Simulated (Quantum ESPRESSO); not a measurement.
# Band extrema and thermoelectric coefficients of NaBeBr3 (invented, perovskite type), part 2 of 5

How do electrons and holes move in NaBeBr3 (invented, perovskite type)? Find the band edges, their curvature and the transport coefficients against doping.

Quantum ESPRESSO 7.5; DFT PBE, scalar-relativistic, plane waves, GBRV ultrasoft pseudopotentials.

So far, gap on the ground-state mesh (eV): step 2 (a first look on a coarse mesh) 1.02.

### 3. Relaxation

Band edges move by tens of meV for each per cent of volume, so cell and ions are relaxed before anything is read from the bands.

Contents of relax.in:

```
&control
   calculation = 'vc-relax'
   prefix = 'x'
   outdir = './tmp'
   pseudo_dir = './pseudo'
   tprnfor = .true.
   tstress = .true.
   forc_conv_thr = 2.0d-05
   etot_conv_thr = 1.0d-07
   nstep = 40
/
&system
   ibrav = 0
   nat = 5
   ntyp = 3
   ecutwfc = 45.0
   ecutrho = 270.0
   occupations = 'fixed'
   nbnd = 19
/
&electrons
   conv_thr = 1.0d-11
   mixing_beta = 0.7
   electron_maxstep = 100
/
&ions
/
&cell
   press_conv_thr = 0.1
/
ATOMIC_SPECIES
 Na     22.9898  Na.upf
 Be      9.0122  Be.upf
 Br     79.9040  Br.upf
CELL_PARAMETERS angstrom
     4.820000000    0.000000000    0.000000000
     0.000000000    4.820000000    0.000000000
     0.000000000    0.000000000    4.820000000
ATOMIC_POSITIONS crystal
 Na     0.000000000   0.000000000   0.000000000
 Be     0.500000000   0.500000000   0.500000000
 Br     0.500000000   0.500000000   0.000000000
 Br     0.500000000   0.000000000   0.500000000
 Br     0.000000000   0.500000000   0.500000000
K_POINTS automatic
 6 6 6 0 0 0
```

The run is started by

```console
OMP_NUM_THREADS=1 mpirun -n 4 pw.x -nk 4 -in relax.in > relax.out
```

The log of the run:

```text
[banner, memory and clock lines left out]
Program PWSCF v.7.5

     Message from routine setup:
     using ibrav=0 with symmetry is DISCOURAGED, use correct ibrav instead

     G-vector sticks info

     bravais-lattice index     =            0
     lattice parameter (alat)  =       9.1085  a.u.
     unit-cell volume          =     755.6796 (a.u.)^3
     number of atoms/cell      =            5
     number of atomic types    =            3
     number of electrons       =        34.00
     number of Kohn-Sham states=           19
     kinetic-energy cutoff     =      45.0000  Ry
     charge density cutoff     =     270.0000  Ry
     scf convergence threshold =      1.0E-11
     mixing beta               =       0.7000
     number of iterations used =            8  plain     mixing
     energy convergence thresh.=      1.0E-07
     force convergence thresh. =      2.0E-05
     press convergence thresh. =      1.0E-01
     Exchange-correlation=  SLA  PW   PBX  PBC
                           (   1   4   3   4   0   0   0)
     nstep                     =           40

     celldm(1)=   9.108480  celldm(2)=   0.000000  celldm(3)=   0.000000
     celldm(4)=   0.000000  celldm(5)=   0.000000  celldm(6)=   0.000000

     crystal axes: (cart. coord. in units of alat)
               a(1) = (   1.000000   0.000000   0.000000 )
               a(2) = (   0.000000   1.000000   0.000000 )
               a(3) = (   0.000000   0.000000   1.000000 )

     reciprocal axes: (cart. coord. in units 2 pi/alat)
               b(1) = (  1.000000  0.000000  0.000000 )
               b(2) = (  0.000000  1.000000  0.000000 )
               b(3) = (  0.000000  0.000000  1.000000 )

     PseudoPot. # 1 for Na read from file:
     ./pseudo/Na.upf
     Pseudo is Ultrasoft, Zval =  9.0
     Using radial grid of  819 points,  5 beta functions with:
                l(1) =   0
                l(2) =   0
                l(3) =   1
                l(4) =   1
                l(5) =   2
     Q(r) pseudized with  8 coefficients,  rinner =    1.250   1.250   1.250
                                                       1.250   1.250

     PseudoPot. # 2 for Be read from file:
     ./pseudo/Be.upf
     Pseudo is Ultrasoft, Zval =  4.0
     Using radial grid of  769 points,  6 beta functions with:
                l(1) =   0
                l(2) =   0
                l(3) =   0
                l(4) =   1
                l(5) =   1
                l(6) =   2
     Q(r) pseudized with 10 coefficients,  rinner =    1.000   1.000   1.000
                                                       1.000   1.000

     PseudoPot. # 3 for Br read from file:
     ./pseudo/Br.upf
     Pseudo is Ultrasoft + core correction, Zval =  7.0
     Using radial grid of  879 points,  6 beta functions with:
                l(1) =   0
                l(2) =   0
                l(3) =   1
                l(4) =   1
                l(5) =   2
[...]
Q(r) pseudized with  8 coefficients,  rinner =    1.100   1.100   1.100
                                                       1.100   1.100

     atomic species   valence    mass     pseudopotential
     Na                9.00    22.98980     Na( 1.00)
     Be                4.00     9.01220     Be( 1.00)
     Br                7.00    79.90400     Br( 1.00)

     48 Sym. Ops., with inversion, found

   Cartesian axes

     site n.     atom                  positions (alat units)
         1        Na     tau(   1) = (   0.0000000   0.0000000   0.0000000  )
         2        Be     tau(   2) = (   0.5000000   0.5000000   0.5000000  )
         3        Br     tau(   3) = (   0.5000000   0.5000000   0.0000000  )
         4        Br     tau(   4) = (   0.5000000   0.0000000   0.5000000  )
         5        Br     tau(   5) = (   0.0000000   0.5000000   0.5000000  )

     number of k points=    20
                       cart. coord. in units 2pi/alat
        k(    1) = (   0.0000000   0.0000000   0.0000000), wk =   0.0092593
        k(    2) = (   0.0000000   0.0000000   0.1666667), wk =   0.0555556
        k(    3) = (   0.0000000   0.0000000   0.3333333), wk =   0.0555556
        k(    4) = (   0.0000000   0.0000000  -0.5000000), wk =   0.0277778
        k(    5) = (   0.0000000   0.1666667   0.1666667), wk =   0.1111111
        k(    6) = (   0.0000000   0.1666667   0.3333333), wk =   0.2222222
        k(    7) = (   0.0000000   0.1666667  -0.5000000), wk =   0.1111111
        k(    8) = (   0.0000000   0.3333333   0.3333333), wk =   0.1111111
        k(    9) = (   0.0000000   0.3333333  -0.5000000), wk =   0.1111111
        k(   10) = (   0.0000000  -0.5000000  -0.5000000), wk =   0.0277778
        k(   11) = (   0.1666667   0.1666667   0.1666667), wk =   0.0740741
        k(   12) = (   0.1666667   0.1666667   0.3333333), wk =   0.2222222
        k(   13) = (   0.1666667   0.1666667  -0.5000000), wk =   0.1111111
        k(   14) = (   0.1666667   0.3333333   0.3333333), wk =   0.2222222
        k(   15) = (   0.1666667   0.3333333  -0.5000000), wk =   0.2222222
        k(   16) = (   0.1666667  -0.5000000  -0.5000000), wk =   0.0555556
[...]
Dense  grid:    56619 G-vectors     FFT dimensions: (  48,  48,  48)

     Smooth grid:    31031 G-vectors     FFT dimensions: (  40,  40,  40)

     Initial potential from superposition of free atoms

     starting charge      33.9935, renormalised to      34.0000
     Starting wfcs are   22 randomized atomic wfcs

     per-process dynamical memory:    52.7 Mb

     Self-consistent Calculation

     iteration #  1     ecut=    45.00 Ry     beta= 0.70
     Davidson diagonalization with overlap
     ethr =  1.00E-02,  avg # of iterations =  2.8

     Threshold (ethr) on eigenvalues was too large:
     Diagonalizing with lowered threshold

     Davidson diagonalization with overlap
     ethr =  2.30E-04,  avg # of iterations =  2.7

     total energy              =    -264.42542924 Ry
     estimated scf accuracy    <       0.06973128 Ry

     iteration #  2     ecut=    45.00 Ry     beta= 0.70
     Davidson diagonalization with overlap
     ethr =  2.05E-04,  avg # of iterations =  2.1

     total energy              =    -264.44239037 Ry
     estimated scf accuracy    <       0.00790500 Ry

     iteration #  3     ecut=    45.00 Ry     beta= 0.70
     Davidson diagonalization with overlap
     ethr =  2.32E-05,  avg # of iterations =  3.0

     total energy              =    -264.44375375 Ry
     estimated scf accuracy    <       0.00023492 Ry

     iteration #  4     ecut=    45.00 Ry     beta= 0.70
     Davidson diagonalization with overlap
[...]
l(1) =   0
                l(2) =   0
                l(3) =   1
                l(4) =   1
                l(5) =   2
                l(6) =   2
     Q(r) pseudized with  8 coefficients,  rinner =    1.100   1.100   1.100
                                                       1.100   1.100

     atomic species   valence    mass     pseudopotential
     Na                9.00    22.98980     Na( 1.00)
     Be                4.00     9.01220     Be( 1.00)
     Br                7.00    79.90400     Br( 1.00)

     48 Sym. Ops., with inversion, found

   Cartesian axes

     site n.     atom                  positions (alat units)
         1        Na     tau(   1) = (   0.0000000   0.0000000   0.0000000  )
         2        Be     tau(   2) = (   0.5140814   0.5140814   0.5140814  )
         3        Br     tau(   3) = (   0.5140814   0.5140814   0.0000000  )
         4        Br     tau(   4) = (   0.5140814   0.0000000   0.5140814  )
         5        Br     tau(   5) = (   0.0000000   0.5140814   0.5140814  )

     number of k points=    20
                       cart. coord. in units 2pi/alat
[...]
k(   13) = (   0.1621014   0.1621014  -0.4863043), wk =   0.1111111
        k(   14) = (   0.1621014   0.3242029   0.3242029), wk =   0.2222222
        k(   15) = (   0.1621014   0.3242029  -0.4863043), wk =   0.2222222
        k(   16) = (   0.1621014  -0.4863043  -0.4863043), wk =   0.0555556
        k(   17) = (   0.3242029   0.3242029   0.3242029), wk =   0.0740741
        k(   18) = (   0.3242029   0.3242029  -0.4863043), wk =   0.1111111
        k(   19) = (   0.3242029  -0.4863043  -0.4863043), wk =   0.0555556
        k(   20) = (  -0.4863043  -0.4863043  -0.4863043), wk =   0.0092593

     Dense  grid:    61445 G-vectors     FFT dimensions: (  50,  50,  50)

     Smooth grid:    33371 G-vectors     FFT dimensions: (  40,  40,  40)

     Initial potential from superposition of free atoms

     starting charge      33.9935, renormalised to      34.0000
     Starting wfcs are   22 randomized atomic wfcs

     per-process dynamical memory:    72.2 Mb

     Self-consistent Calculation

[...]
total energy              =    -264.45117071 Ry
[...]
iteration #  5     ecut=    45.00 Ry     beta= 0.70
     Davidson diagonalization with overlap
     ethr =  1.61E-07,  avg # of iterations =  2.0

     total energy              =    -264.45117689 Ry
     estimated scf accuracy    <       0.00000313 Ry

     iteration #  6     ecut=    45.00 Ry     beta= 0.70
     Davidson diagonalization with overlap
     ethr =  9.21E-09,  avg # of iterations =  3.9

     total energy              =    -264.45117859 Ry
     estimated scf accuracy    <       0.00000059 Ry

     iteration #  7     ecut=    45.00 Ry     beta= 0.70
     Davidson diagonalization with overlap
     ethr =  1.74E-09,  avg # of iterations =  2.0

     total energy              =    -264.45117868 Ry
     estimated scf accuracy    <       0.00000003 Ry

     iteration #  8     ecut=    45.00 Ry     beta= 0.70
     Davidson diagonalization with overlap
     ethr =  8.64E-11,  avg # of iterations =  4.0

     total energy              =    -264.45117870 Ry
     estimated scf accuracy    <          6.2E-10 Ry

     iteration #  9     ecut=    45.00 Ry     beta= 0.70
     Davidson diagonalization with overlap
     ethr =  1.83E-12,  avg # of iterations =  5.9

     total energy              =    -264.45117870 Ry
     estimated scf accuracy    <          5.9E-10 Ry

     iteration # 10     ecut=    45.00 Ry     beta= 0.70
     Davidson diagonalization with overlap
     ethr =  1.74E-12,  avg # of iterations =  2.0

     total energy              =    -264.45117870 Ry
     estimated scf accuracy    <          3.4E-11 Ry

     iteration # 11     ecut=    45.00 Ry     beta= 0.70
     Davidson diagonalization with overlap
     ethr =  1.00E-13,  avg # of iterations =  3.4

     total energy              =    -264.45117870 Ry
     estimated scf accuracy    <          4.3E-12 Ry

     iteration # 12     ecut=    45.00 Ry     beta= 0.70
     Davidson diagonalization with overlap
     ethr =  1.00E-13,  avg # of iterations =  1.0

     End of self-consistent calculation

[...]
k = 0.0000 0.0000 0.3242 (  4152 PWs)   bands (ev):

[...]
k = 0.0000 0.0000-0.4863 (  4140 PWs)   bands (ev):

[...]
k = 0.0000 0.1621 0.1621 (  4160 PWs)   bands (ev):

[...]
k = 0.0000 0.1621 0.3242 (  4171 PWs)   bands (ev):

[...]
k = 0.0000 0.1621-0.4863 (  4192 PWs)   bands (ev):

[...]
k = 0.0000 0.3242 0.3242 (  4192 PWs)   bands (ev):

[...]
k = 0.0000 0.3242-0.4863 (  4180 PWs)   bands (ev):

[...]
k = 0.0000-0.4863-0.4863 (  4196 PWs)   bands (ev):

[...]
k = 0.1621 0.1621 0.1621 (  4163 PWs)   bands (ev):

[...]
k = 0.1621 0.1621 0.3242 (  4189 PWs)   bands (ev):

[...]
k = 0.1621 0.1621-0.4863 (  4196 PWs)   bands (ev):

[...]
2.5375   7.3006   7.7652

          k = 0.1621 0.3242 0.3242 (  4206 PWs)   bands (ev):

[...]
2.9028   6.5290   8.4198

          k = 0.1621 0.3242-0.4863 (  4192 PWs)   bands (ev):

[...]
2.9951   7.4386   7.7016

          k = 0.1621-0.4863-0.4863 (  4204 PWs)   bands (ev):

[...]
3.2432   7.6443   7.6443

          k = 0.3242 0.3242 0.3242 (  4197 PWs)   bands (ev):

   -98.5711 -48.2308 -20.1347 -20.1346 -20.1346 -10.8630 -10.5156 -10.5156
    -2.5630   0.2193   0.3243   0.3243   1.2958   1.2958   2.9004   2.9004
     2.9382   6.6443   7.7934

          k = 0.3242 0.3242-0.4863 (  4176 PWs)   bands (ev):

   -98.5711 -48.2308 -20.1348 -20.1346 -20.1346 -10.7475 -10.6275 -10.5107
    -2.7301   0.0735   0.2022   0.3304   1.2870   1.9151   2.8610   2.9180
     3.0677   7.2860   7.4146

          k = 0.3242-0.4863-0.4863 (  4204 PWs)   bands (ev):

   -98.5711 -48.2308 -20.1348 -20.1348 -20.1346 -10.6272 -10.6219 -10.6219
    -2.9196  -0.0438   0.1709   0.1709   1.6111   2.2591   2.9642   2.9642
     3.2539   7.2295   7.3468

          k =-0.4863-0.4863-0.4863 (  4224 PWs)   bands (ev):

   -98.5711 -48.2308 -20.1347 -20.1347 -20.1347 -10.6165 -10.6165 -10.6165
    -3.1280  -0.0085  -0.0085  -0.0085   2.2655   2.2655   3.2592   3.2592
     3.2592   6.9254   7.1576

     highest occupied, lowest unoccupied level (ev):     3.2592    4.2367

!    total energy              =    -264.45117870 Ry
     estimated scf accuracy    <          7.6E-14 Ry

     The total energy is the sum of the following terms:
     one-electron contribution =    -100.69495035 Ry
     hartree contribution      =      57.69378217 Ry
     xc contribution           =     -97.83963925 Ry
     ewald contribution        =    -123.61037127 Ry

     convergence has been achieved in  12 iterations

     Forces acting on atoms (cartesian axes, Ry/au):

     atom    1 type  1   force =     0.00000000    0.00000000    0.00000000
     atom    2 type  2   force =     0.00000000    0.00000000    0.00000000
     atom    3 type  3   force =     0.00000000    0.00000000    0.00000000
     atom    4 type  3   force =     0.00000000    0.00000000    0.00000000
     atom    5 type  3   force =     0.00000000    0.00000000    0.00000000

     Total force =     0.000000     Total SCF correction =     0.000000

     Computing stress (Cartesian axis) and pressure

          total   stress  (Ry/bohr**3)                   (kbar)     P=        0.10
   0.00000070   0.00000000   0.00000000            0.10        0.00        0.00
   0.00000000   0.00000070   0.00000000            0.00        0.10        0.00
   0.00000000   0.00000000   0.00000070            0.00        0.00        0.10

     XML data file, charge density, pseudopotentials, collected wavefunctions
```

It took 43 s on 4 MPI ranks of Intel Xeon 6975P-C (Granite Rapids), shared host; peak memory 0.18 GiB; 2.9 min of CPU time.

Relaxation path:

```tsv
step	energy less that of the first step (eV)	largest force (eV/Å)	volume (Å³)
1	0.0000	0.0000	111.98
2	-0.0379	0.0000	113.97
3	-0.0684	0.0000	116.19
4	-0.0937	0.0000	119.58
5	-0.0979	0.0000	121.56
6	-0.0979	0.0000	121.71
7	-0.0979	0.0000	121.71
8	-0.1000	0.0000	121.71
```

```tsv
conventional cell, symmetrised	before	after	change
a (Å)	4.820	4.956	+2.8 %
b (Å)	4.820	4.956	+2.8 %
c (Å)	4.820	4.956	+2.8 %
volume (Å³/atom)	22.40	24.34	+8.7 %
```

Numbers from this step:

```
free energy                  : -3598.0416 eV
energy per atom              : -719.6083 eV
volume per atom              : 24.34 Å³
pressure                     : 0.01 GPa
gap on the ground-state mesh : 0.9775 eV
```

The cell grew by 8.7 % in volume.

[end of part 2 of 5]

[Launcher and loader lines and one remark on files are left out of these logs.]

[Logs are printed without paths, hosts, clocks, repeated set-up lines and the standing remarks that a program may print on its own settings, such as how far it seeks lower states.]

[Hosts, paths, dates, database ids (printed as entryN), source tags and the programs' standing remarks are cut or masked in the printed files.]
